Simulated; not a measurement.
# Si on V(100): change of the work function, part 3 of 5

How does Si on the top site change the work function of V(100) as the layer fills?

Plane-wave DFT, PBE, built-in PAW (the session's first sound run).

So far, work function, upper face (eV): step 2 (the clean slab) 3.71; step 3 (46 atoms, coverage 0.111 ML, cell 3x3) 4.27.

## (4) Adsorbate added, k-mesh 5×5×1, coverage 0.25 ML

System of this step: V20Si (Si/V(100)). The cell holds 21 atoms: 20 V and 1 Si. Its edges and angles: a = 6.040 Å, b = 6.040 Å, c = 26.548 Å, α = 90.0°, β = 90.0°, γ = 90.0°. Vacuum lies along c.

Another coverage, to see how the dipoles act on each other as their distance changes.

The input, input.yaml:

```yaml
crystal:
  lattice:
    - [6.04, 0.0, 0.0]
    - [0.0, 6.04, 0.0]
    - [0.0, 0.0, 26.5476224253]
  atoms:
    - { symbol: V, position: [0.0, 0.0, 0.3390134098] }
    - { symbol: V, position: [0.25, 0.25, 0.3958923264] }
    - { symbol: V, position: [0.0, 0.0, 0.4510953671] }
    - { symbol: V, position: [0.25, 0.25, 0.508567297] }
    - { symbol: V, position: [0.0, 0.0, 0.55657046] }
    - { symbol: V, position: [0.0, 0.5, 0.3390134098] }
    - { symbol: V, position: [0.25, 0.75, 0.3958923264] }
    - { symbol: V, position: [0.0, 0.5, 0.4510953671] }
    - { symbol: V, position: [0.25, 0.75, 0.508567297] }
    - { symbol: V, position: [0.0, 0.5, 0.55657046] }
    - { symbol: V, position: [0.5, 0.0, 0.3390134098] }
    - { symbol: V, position: [0.75, 0.25, 0.3958923264] }
    - { symbol: V, position: [0.5, 0.0, 0.4510953671] }
    - { symbol: V, position: [0.75, 0.25, 0.508567297] }
    - { symbol: V, position: [0.5, 0.0, 0.55657046] }
    - { symbol: V, position: [0.5, 0.5, 0.3390134098] }
    - { symbol: V, position: [0.75, 0.75, 0.3958923264] }
    - { symbol: V, position: [0.5, 0.5, 0.4510953671] }
    - { symbol: V, position: [0.75, 0.75, 0.508567297] }
    - { symbol: V, position: [0.5, 0.5, 0.55657046] }
    - { symbol: Si, position: [0.0, 0.0, 0.6609865902] }
kpoints:
  mp_grid: { grid: [5, 5, 1] }
hamiltonian:
  xc: pbe
scf:
  occupations: { method: fermi_dirac, width: 0.1 }
  convergence: { dr2_threshold: 1.0e-08 }
efield:
  axis: 3
  dipole_correction: true
  ramp_position: 0.97
  ramp_width: 0.06
relax:
  f_tol: 0.02
  max_steps: 60
  constraints: [{ sites: [0, 1, 5, 6, 10, 11, 15, 16] }]
output:
  bader: true
  dos: { projected: true, e_range: [-8, 4] }
  write_potential: true
  write_density: true
  volumetric_format: npy
  elf: true
```

Run with:

```sh
dft run input.yaml --threads 4 --pin off --max-ram 12288MiB --backend cpu --events-out ev --progress --plain --runs-dir out
```

Numbers of over 12 decimals in the logs are rounded to 6 here.

Log:

```text
[...]
Crystal: 21 atoms, lattice volume = 968.500 Å³
Basis set: ecut = 420 eV, 18989 PW (Γ), exchange–correlation on 90×90×360 points (8 copies of the dense FFT grid, shifted against one another)
Bands: 159, of which v1, the nominal top of the filled ones, is band 132 counted from 1 (131 counted from 0)
Symmetry: 8 space group operations
[...]
k-points: 6 of 25
[...]
SCF iter   1: F=—  HF=-58871.279627 eV  |F-HF|=—  |Δ(HF+E_count)|=         —  Δρ=1.87e-2  dr2=4.55e1  ethr=1.77e-3  p=-0.025 e·Å  D=-4.76e-3 V/Å  ΔV_dip=0.13 eV  dr2_dipole=1.86e1  V_vac-E_F(+/−)=4.08/3.95 eV  ⟨swp⟩=11.8  Hψ=4276  notcnv=0
[...]
SCF iter  12: F=-58870.678412 eV  HF=-58870.678412 eV  |F-HF|=4.66e-10  |Δ(HF+E_count)|=   6.70e-8  Δρ=4.07e-7  dr2=3.46e-9  ethr=3.79e-12  p=-0.146 e·Å  D=-2.72e-2 V/Å  ΔV_dip=0.72 eV  dr2_dipole=4.78e-10  V_vac-E_F(+/−)=4.56/3.83 eV  ⟨swp⟩=10.2  Hψ=5947  notcnv=0
SCF 1 converged in 12 iterations: F = -58870.678412 eV  dr2 = 3.46e-9
[...]
relax step   1: F+E_penalty+E_count = -58870.67841193 eV  Δ(F+E_penalty+E_count) = +0.000e0 eV  max|allowed force component| = 1.892e0 eV/Å  Δτ_max = 0.0000 Å  (12 SCF iters, accepted)
[...]
SCF iter  11: F=-58871.082801 eV  HF=-58871.082801 eV  |F-HF|=1.37e-8  |Δ(HF+E_count)|=   6.54e-8  Δρ=5.11e-7  dr2=3.55e-9  ethr=3.79e-12  p=-0.158 e·Å  D=-2.95e-2 V/Å  ΔV_dip=0.78 eV  dr2_dipole=2.37e-10  V_vac-E_F(+/−)=4.62/3.83 eV  ⟨swp⟩=13.2  Hψ=6659  notcnv=0
SCF 2 converged in 11 iterations: F = -58871.082801 eV  dr2 = 3.55e-9
relax step   2: F+E_penalty+E_count = -58871.08280128 eV  Δ(F+E_penalty+E_count) = -4.044e-1 eV  max|allowed force component| = 1.530e0 eV/Å  Δτ_max = 0.1948 Å  (11 SCF iters, accepted)
[...]
SCF iter  12: F=-58871.327815 eV  HF=-58871.327815 eV  |F-HF|=8.48e-9  |Δ(HF+E_count)|=   3.53e-8  Δρ=2.74e-7  dr2=1.68e-9  ethr=3.79e-12  p=-0.159 e·Å  D=-2.98e-2 V/Å  ΔV_dip=0.79 eV  dr2_dipole=2.43e-10  V_vac-E_F(+/−)=4.62/3.83 eV  ⟨swp⟩=9.8  Hψ=5517  notcnv=0
SCF 3 converged in 12 iterations: F = -58871.327815 eV  dr2 = 1.68e-9
[...]
relax step   3: F+E_penalty+E_count = -58871.32781543 eV  Δ(F+E_penalty+E_count) = -2.450e-1 eV  max|allowed force component| = 3.743e-1 eV/Å  Δτ_max = 0.1949 Å  (12 SCF iters, accepted)
[...]
relax step   4: F+E_penalty+E_count = -58871.36576903 eV  Δ(F+E_penalty+E_count) = -3.795e-2 eV  max|allowed force component| = 1.619e-1 eV/Å  Δτ_max = 0.1887 Å  (11 SCF iters, accepted)
[...]
relax step   5: F+E_penalty+E_count = -58871.37421624 eV  Δ(F+E_penalty+E_count) = -8.447e-3 eV  max|allowed force component| = 3.484e-2 eV/Å  Δτ_max = 0.0376 Å  (10 SCF iters, accepted)
SCF iter   1: F=—  HF=-58871.376915 eV  |F-HF|=—  |Δ(HF+E_count)|=         —  Δρ=1.36e-3  dr2=9.20e-2  ethr=5.09e-4  p=-0.141 e·Å  D=-2.63e-2 V/Å  ΔV_dip=0.70 eV  dr2_dipole=8.82e-3  V_vac-E_F(+/−)=4.53/3.83 eV  ⟨swp⟩=2.0  Hψ=1211  notcnv=0
[...]
SCF iter   9: F=-58871.374763 eV  HF=-58871.374763 eV  |F-HF|=5.99e-9  |Δ(HF+E_count)|=   6.00e-8  Δρ=5.05e-7  dr2=3.65e-9  ethr=3.79e-12  p=-0.141 e·Å  D=-2.64e-2 V/Å  ΔV_dip=0.70 eV  dr2_dipole=1.96e-10  V_vac-E_F(+/−)=4.53/3.83 eV  ⟨swp⟩=11.0  Hψ=6567  notcnv=0
SCF 6 converged in 9 iterations: F = -58871.374763 eV  dr2 = 3.65e-9
relax step   6: F+E_penalty+E_count = -58871.37476280 eV  Δ(F+E_penalty+E_count) = -5.466e-4 eV  max|allowed force component| = 5.523e-3 eV/Å  Δτ_max = 0.0105 Å  (9 SCF iters, accepted)
[...]
SCF converged after 9 iterations
Free energy (F): -58871.374763 eV
[...]
Internal energy: -58870.342964 eV  (E = F + TS)
E sigma→0 (E₀):  -58870.858863 eV
Entropy (-TS):   -1.031799 eV (-49.133 meV/atom)
Fermi energy:    1.978329 eV
Dipole field:    D = -0.026427 V/Å  (p = -0.141446 e·Å, saw-weighted, corrected)
Work function:   Φ+ = 4.5335 eV   Φ− = 3.8319 eV
[...]
--- Forces (eV/Å), atoms counted from 1 ---
  atom   1  V      0.00000000     0.00000000     1.22508214
  atom   2  V     -0.04311190    -0.04311190    -1.18795902
  atom   3  V      0.00000000     0.00000000     0.00225061
  atom   4  V      0.00189628     0.00189628    -0.00223739
  atom   5  V      0.00000000     0.00000000     0.00552330
  atom   6  V      0.00000000     0.00000000     1.17979014
  atom   7  V     -0.04311190     0.04311190    -1.18795902
  atom   8  V      0.00000000     0.00000000     0.00099578
  atom   9  V      0.00189628    -0.00189628    -0.00223739
  atom  10  V      0.00000000     0.00000000    -0.00100297
  atom  11  V     -0.00000000     0.00000000     1.17979014
  atom  12  V      0.04311190    -0.04311190    -1.18795902
  atom  13  V      0.00000000     0.00000000     0.00099578
  atom  14  V     -0.00189628     0.00189628    -0.00223739
  atom  15  V      0.00000000     0.00000000    -0.00100297
  atom  16  V      0.00000000     0.00000000     1.16691341
  atom  17  V      0.04311190     0.04311190    -1.18795902
  atom  18  V      0.00000000     0.00000000     0.00141655
  atom  19  V     -0.00189628    -0.00189628    -0.00223739
  atom  20  V     -0.00000000     0.00000000     0.00506437
  atom  21  Si     0.00000000     0.00000000    -0.00502322
  max |Σ_I F_I| component: 7.44e-6 eV/Å
--- Band table (eV; the first three rows and the last of 6) ---
  k-point 0: bands = [... 128 lower, 1.9753, 2.1117, 2.1924, 2.1931, 2.1931, 2.2292, 2.2292, 2.3644, ... 23 higher]
  k-point 1: bands = [... 128 lower, 1.8684, 1.9291, 1.9675, 2.0366, 2.1914, 2.2735, 2.3178, 2.3286, ... 23 higher]
  k-point 2: bands = [... 128 lower, 1.8248, 1.8358, 1.9109, 1.9329, 2.0502, 2.0778, 2.1211, 2.1802, ... 23 higher]
  k-point 5: bands = [... 128 lower, 1.4789, 1.4990, 1.5294, 1.5591, 1.8264, 1.8786, 1.9163, 2.0513, ... 23 higher]
--- Relaxed structure (6 steps of the walk, 6 accepted, 0 SCFs on fresh bases) ---
  F+E_penalty+E_count = -58871.37476280 eV   max|allowed force component| = 5.523e-3 eV/Å
  atoms:
    - { symbol: V, position: [0.0, 0.0, 0.339013] }
    - { symbol: V, position: [0.250000, 0.250000, 0.395892] }
    - { symbol: V, position: [0, 0.0, 0.450932] }
    - { symbol: V, position: [0.254034, 0.254034, 0.508232] }
    - { symbol: V, position: [0, 0.0, 0.554364] }
    - { symbol: V, position: [0.0, 0.500000, 0.339013] }
    - { symbol: V, position: [0.250000, 0.75, 0.395892] }
    - { symbol: V, position: [0, 0.500000, 0.451158] }
    - { symbol: V, position: [0.254034, 0.745966, 0.508232] }
    - { symbol: V, position: [0, 0.500000, 0.559991] }
    - { symbol: V, position: [0.500000, 0.0, 0.339013] }
    - { symbol: V, position: [0.75, 0.250000, 0.395892] }
    - { symbol: V, position: [0.500000, 0.0, 0.451158] }
    - { symbol: V, position: [0.745966, 0.254034, 0.508232] }
    - { symbol: V, position: [0.500000, 0.0, 0.559991] }
    - { symbol: V, position: [0.500000, 0.500000, 0.339013] }
    - { symbol: V, position: [0.75, 0.75, 0.395892] }
    - { symbol: V, position: [0.500000, 0.500000, 0.450894] }
    - { symbol: V, position: [0.745966, 0.745966, 0.508232] }
    - { symbol: V, position: [0.500000, 0.500000, 0.554901] }
    - { symbol: Si, position: [0, 0.0, 0.640444] }
--- Bader charges: 21 sites ---
  site symbol  charge [e]  shift [e]
     0      V     -0.0787     0.0001
     1      V      0.0181     0.0005
     2      V      0.1174     0.0014
     3      V      0.0232     0.0011
     4      V     -0.0972     0.0015
     5      V     -0.0829     0.0001
     6      V      0.0181     0.0005
     7      V      0.1426     0.0011
     8      V      0.0231     0.0011
     9      V      0.0598     0.0005
    10      V     -0.0829     0.0001
    11      V      0.0181     0.0005
    12      V      0.1426     0.0011
    13      V      0.0231     0.0011
    14      V      0.0599     0.0005
    15      V     -0.0874     0.0001
    16      V      0.0181     0.0005
    17      V      0.1470     0.0015
    18      V      0.0231     0.0011
    19      V     -0.0611     0.0002
    20     Si     -0.3442     0.0017
  estimated error of the sums over rays = 8.1e-4 e
```

Elapsed: 4.7 min, on 4 threads of Arm Neoverse V2, shared host; peak memory 3.4 GiB; 19 min of CPU time.

The steps of the relaxation:

```tsv
step	energy less that of the first step (eV)	largest force component (eV/Å)
1	0.0000	1.8919
2	-0.4044	1.5297
3	-0.6494	0.3743
4	-0.6874	0.1619
5	-0.6958	0.0348
6	-0.6964	0.0055
```

The run keeps the 8 symmetry operations that it works with, so distortions that break them were not tested.

The atoms that moved most (Å):

```tsv
atom	dx	dy	dz	length
Si21	0.000	0.000	-0.545	0.545
V15	0.000	0.000	0.091	0.091
V10	0.000	0.000	0.091	0.091
V5	0.000	0.000	-0.059	0.059
V20	0.000	0.000	-0.044	0.044
V4	0.024	0.024	-0.009	0.036
V9	0.024	-0.024	-0.009	0.036
V14	-0.024	0.024	-0.009	0.036
```

The relaxed structure:

```xyz
21
Lattice="6.0400 0.0000 0.0000 0.0000 6.0400 0.0000 0.0000 0.0000 26.5476" Properties=species:S:1:pos:R:3
V     0.0000    0.0000    9.0000
V     1.5100    1.5100   10.5100
V     0.0000    0.0000   11.9712
V     1.5344    1.5344   13.4923
V     0.0000    0.0000   14.7170
V     0.0000    3.0200    9.0000
V     1.5100    4.5300   10.5100
V     0.0000    3.0200   11.9772
V     1.5344    4.5056   13.4923
V     0.0000    3.0200   14.8664
V     3.0200    0.0000    9.0000
V     4.5300    1.5100   10.5100
V     3.0200    0.0000   11.9772
V     4.5056    1.5344   13.4923
V     3.0200    0.0000   14.8664
V     3.0200    3.0200    9.0000
V     4.5300    4.5300   10.5100
V     3.0200    3.0200   11.9702
V     4.5056    4.5056   13.4923
V     3.0200    3.0200   14.7313
Si    0.0000    0.0000   17.0023
```

This step gave:

* energy at zero smearing: -58870.8589 eV
* work function, upper face: 4.533 eV
* work function, lower face: 3.832 eV
* dipole along the normal: -0.1414 e·Å
* step between the vacuum levels: 0.7016 eV

The density of states has structure finer than the step of the table below, so its rows give means over 0.25 eV, whole bins alone (the curve runs from -8 to 1.32 eV). Peaks (eV: height): -2.020: 56.9, -1.770: 50.3, -1.590: 52.8, -1.170: 60.5, -1.020: 100.0, -0.780: 49.1, -0.390: 51.3.

The density of states by energy, zero at the Fermi level; means over each step:

energy (eV), density of states (states/eV a cell) and a bar:
```
    -7.00        0.0 
    -6.75        0.2 
    -6.50        7.3 ####
    -6.25        0.0 
    -6.00        0.6 
    -5.75        1.6 #
    -5.50        1.7 #
    -5.25        2.4 #
    -5.00        1.0 #
    -4.75        0.5 
    -4.50        5.7 ###
    -4.25        1.6 #
    -4.00        6.3 ###
    -3.75        2.5 #
    -3.50        9.1 #####
    -3.25        4.6 ##
    -3.00       15.4 ########
    -2.75       23.2 ############
    -2.50       23.2 ############
    -2.25       31.6 #################
    -2.00       26.6 ##############
    -1.75       25.0 #############
    -1.50       27.0 ##############
    -1.25       33.4 ##################
    -1.00       56.5 ##############################
    -0.75       38.0 ####################
    -0.50       36.2 ###################
    -0.25       33.7 ##################
     0.00       28.8 ###############
     0.25       32.0 #################
     0.50       34.6 ##################
     0.75       25.5 ##############
     1.00       26.2 ##############
```

Projected DOS per atom over height of the atomic layer and energy from the Fermi level. Layers: V4 V4 V4 V4 V4 Si from below.

Ten even steps from '_' (0.00 states/eV) to '@' (3.48 states/eV), each cell a mean:
```
**..--..++::
##..::..##..
%%--::::====
++------==++
**====--==--
**++******--
----::--==::
----::----..
--==------..
..--==--::__
__......____
__..__..____
____________
____________
____________
____________
____________
____________
__________@@
____________
____________
____________
```
Columns: height of the atomic layer (Å) from 9 to 17.0 (not evenly spaced); rows upwards: energy from the Fermi level (eV) from -7.96 to 1.25.

ELF in the ca plane at fractional y = 0.000, with atoms of V and Si within 0.2 Å of it. It is the smooth field of the valence electrons, not physical close to the nuclei.

Ten even steps from '0' (0.00) to '9' (0.97), each cell a mean:
```
04777424226775132477735755799997531000000000
01454235423442243245315776899987421000000000
11112345432112455321115778898875310000000000
22235554455434545654334566776643200000000000
21123554443223445543212344433321000000000000
01232245422221355322210111111000000000000000
02676324315763244257641000000000000000000000
04777424227775133377761000000000000000000000
03777424226774133267751000000000000000000000
01454235423442244235420011000000000000000000
11112345432112455432111222222110000000000000
22235554455334445664323455555432100000000000
21123554443223455542224677888764210000000000
01222245422221354222115777899986421000000000
02676324315763232367525765799987531000000000
04777424227775122577745746799998531000000000
```
Columns run along c (16.0 Å, from fractional 0.30 to 0.90 of the cell), rows up along a (6.0 Å). Atoms in or near the plane, at fractional coordinates: V at (0.34, 0.00), V at (0.45, 0.00), V at (0.55, 0.00), V at (0.34, 0.50), V at (0.45, 0.50), V at (0.56, 0.50), Si at (0.64, 0.00).

Electrostatic potential energy in the ca plane at fractional y = 0.000, with atoms of V and Si within 0.2 Å of it. With pseudopotentials it is smooth inside the atoms' cores, unlike the true potential.

Ten even steps from '0' (-31 eV) to '9' (6 eV), each cell a mean:
```
72010179840111687101027300027999999999999999
85201589873114788511268731258999999999999999
98767899987678898876789877789999999999999999
99888999999899999988899999999999999999999999
98888899998888999988889999999999999999999999
87434789985346899853468999999999999999999999
74000389851002788510026899999999999999999999
72021179830210588302105899999999999999999999
72010179840111688401106899999999999999999999
85211589873114798631147899999999999999999999
98767899987678899876688999999999999999999999
99888999999899999998899999999999999999999999
98888899998888999888899988899999999999999999
87534789985346898743578864578999999999999999
74000389851002787300047510038999999999999999
71021178830210586112126300017999999999999999
```
Columns run along c (16.0 Å, from fractional 0.30 to 0.90 of the cell; values clipped at the 3rd and 97th percentile), rows up along a (6.0 Å). Atoms in or near the plane, at fractional coordinates: V at (0.34, 0.00), V at (0.45, 0.00), V at (0.55, 0.00), V at (0.34, 0.50), V at (0.45, 0.50), V at (0.56, 0.50), Si at (0.64, 0.00).

Valence density in the ca plane at fractional y = 0.000, with atoms of V and Si within 0.2 Å of it. It is the smooth field of the valence electrons, not physical close to the nuclei.

Ten steps, logarithmic in the rise over the least value, from '0' (0 e/Å³) to '9' (15 e/Å³), each cell a mean:
```
14898522247986322589843321222100000000000000
02565322224653222356522222221000000000000000
01222222222222222222211122111000000000000000
01112222222222222222111111100000000000000000
01122222222222222222111000000000000000000000
01344222223442222234421000000000000000000000
13787422236875222368751000000000000000000000
15899622247996322489962000000000000000000000
14898522237986322479862000000000000000000000
12565322224664222246631000000000000000000000
01222222222222222222211000000000000000000000
01112222222222222222111000000000000000000000
01122222222222222222111111110000000000000000
01343222223442222234322222221000000000000000
13687422236875222478632222222100000000000000
15899622248996322699853320122100000000000000
```
Columns run along c (16.0 Å, from fractional 0.30 to 0.90 of the cell), rows up along a (6.0 Å). Atoms in or near the plane, at fractional coordinates: V at (0.34, 0.00), V at (0.45, 0.00), V at (0.55, 0.00), V at (0.34, 0.50), V at (0.45, 0.50), V at (0.56, 0.50), Si at (0.64, 0.00).

The relaxation took 6 steps and lowered the energy by 0.70 eV; the largest force on the free atoms ends at 0.0055 eV/Å.

By hand: a sheet of dipoles makes a step −p/(ε₀A) in the electron's potential. With e/ε₀ = 180.95 V·Å, p = -0.1414 e·Å and A = 36.48 Å², that is −180.95 × (-0.1414) / 36.48 = +0.702 eV, and the two vacuum levels of the run differ by +0.702 eV.

The covered face has 4.53 eV, +0.82 eV against the clean one; the bare back face has moved by -0.00 eV, a measure of how thin the slab is.

## (5) Adsorbate added, k-mesh 5×5×1, coverage 0.5 ML

System of this step: V10Si (Si/V(100)). The cell holds 22 atoms: 20 V and 2 Si. Its edges and angles: a = 6.040 Å, b = 6.040 Å, c = 26.548 Å, α = 90.0°, β = 90.0°, γ = 90.0°. Vacuum lies along c.

Another coverage, to see how the dipoles act on each other as their distance changes.

input.yaml: that of step 4 with these lines changed.

```diff
@@ -27,2 +27,3 @@
     - { symbol: Si, position: [0.0, 0.0, 0.6609865902] }
+    - { symbol: Si, position: [0.5, 0.5, 0.6609865902] }
 kpoints:
@@ -49,2 +50 @@
   volumetric_format: npy
-  elf: true
```

Log:

```text
[...]
Crystal: 22 atoms, lattice volume = 968.500 Å³
Basis set: ecut = 420 eV, 18989 PW (Γ), exchange–correlation on 90×90×360 points (8 copies of the dense FFT grid, shifted against one another)
Bands: 161, of which v1, the nominal top of the filled ones, is band 134 counted from 1 (133 counted from 0)
Symmetry: 16 space group operations
[...]
2      V      0.1340     0.0018
     3      V      0.0173     0.0011
     4      V     -0.1136     0.0001
     5      V     -0.0785     0.0001
     6      V      0.0186     0.0004
     7      V      0.1307     0.0007
[...]
18      V      0.0173     0.0011
    19      V     -0.1136     0.0001
    20     Si     -0.2756     0.0008
    21     Si     -0.2756     0.0008
  estimated error of the sums over rays = 7.9e-4 e
[key lines of the parts left out:]
SCF converged after 10 iterations
Free energy (F): -59505.451922 eV
Fermi energy:    2.018099 eV
Dipole field:    D = -0.044166 V/Å  (p = -0.236386 e·Å, saw-weighted, corrected)
Work function:   Φ+ = 5.0071 eV   Φ− = 3.8346 eV
```

Wall time 4.7 min (4 threads); peak memory 3.4 GiB; 19 min of CPU time.

Relaxation path:

```tsv
step	energy less that of the first step (eV)	largest force component (eV/Å)
1	0.0000	1.3827
2	-0.5803	1.0891
3	-0.9098	0.3631
4	-0.9916	0.2621
5	-1.0096	0.0797
6	-1.0120	0.0142
```

Forces are held to the 16 operations that the run works with; a distortion that breaks them can't arise in this run.

The atoms that moved most (Å):

```tsv
atom	dx	dy	dz	length
Si21	0.000	0.000	-0.578	0.578
Si22	0.000	0.000	-0.578	0.578
V15	0.000	0.000	0.191	0.191
V10	0.000	0.000	0.191	0.191
V5	0.000	0.000	-0.139	0.139
V20	0.000	0.000	-0.139	0.139
V9	0.000	0.000	-0.010	0.010
V4	0.000	0.000	-0.010	0.010
```

Final coordinates:

```xyz
22
Lattice="6.0400 0.0000 0.0000 0.0000 6.0400 0.0000 0.0000 0.0000 26.5476" Properties=species:S:1:pos:R:3
V     0.0000    0.0000    9.0000
V     1.5100    1.5100   10.5100
V     0.0000    0.0000   11.9698
V     1.5100    1.5100   13.4912
V     0.0000    0.0000   14.6364
V     0.0000    3.0200    9.0000
V     1.5100    4.5300   10.5100
V     0.0000    3.0200   11.9724
V     1.5100    4.5300   13.4912
V     0.0000    3.0200   14.9666
V     3.0200    0.0000    9.0000
V     4.5300    1.5100   10.5100
V     3.0200    0.0000   11.9724
V     4.5300    1.5100   13.4912
V     3.0200    0.0000   14.9666
V     3.0200    3.0200    9.0000
V     4.5300    4.5300   10.5100
V     3.0200    3.0200   11.9698
V     4.5300    4.5300   13.4912
V     3.0200    3.0200   14.6364
Si    0.0000    0.0000   16.9694
Si    3.0200    3.0200   16.9694
```

The relaxation took 6 steps and lowered the energy by 1.0 eV; the largest force on the free atoms ends at 0.014 eV/Å.

The covered face has 5.01 eV, +1.30 eV against the clean one; the bare back face has moved by +0.00 eV, a measure of how thin the slab is.

[end of part 3 of 5]

[Logs are printed without paths, hosts, clocks, repeated set-up lines and the standing remarks that a program may print on its own settings, such as how far it seeks lower states.]

[Hosts, paths, dates, database ids (printed as entryN), source tags and the programs' standing remarks are cut or masked in the printed files.]

[Maps of the electrostatic potential energy from the program leave out the sawtooth potential of an applied field or a dipole correction, so their vacuum need not be flat; planar profiles and work functions include it.]

[The density of states shown here was stored with 400 of the rows of the run's finer table, so its peaks can read low, often by over a quarter, or be missed, and its means over a window can be off by a tenth or more.]
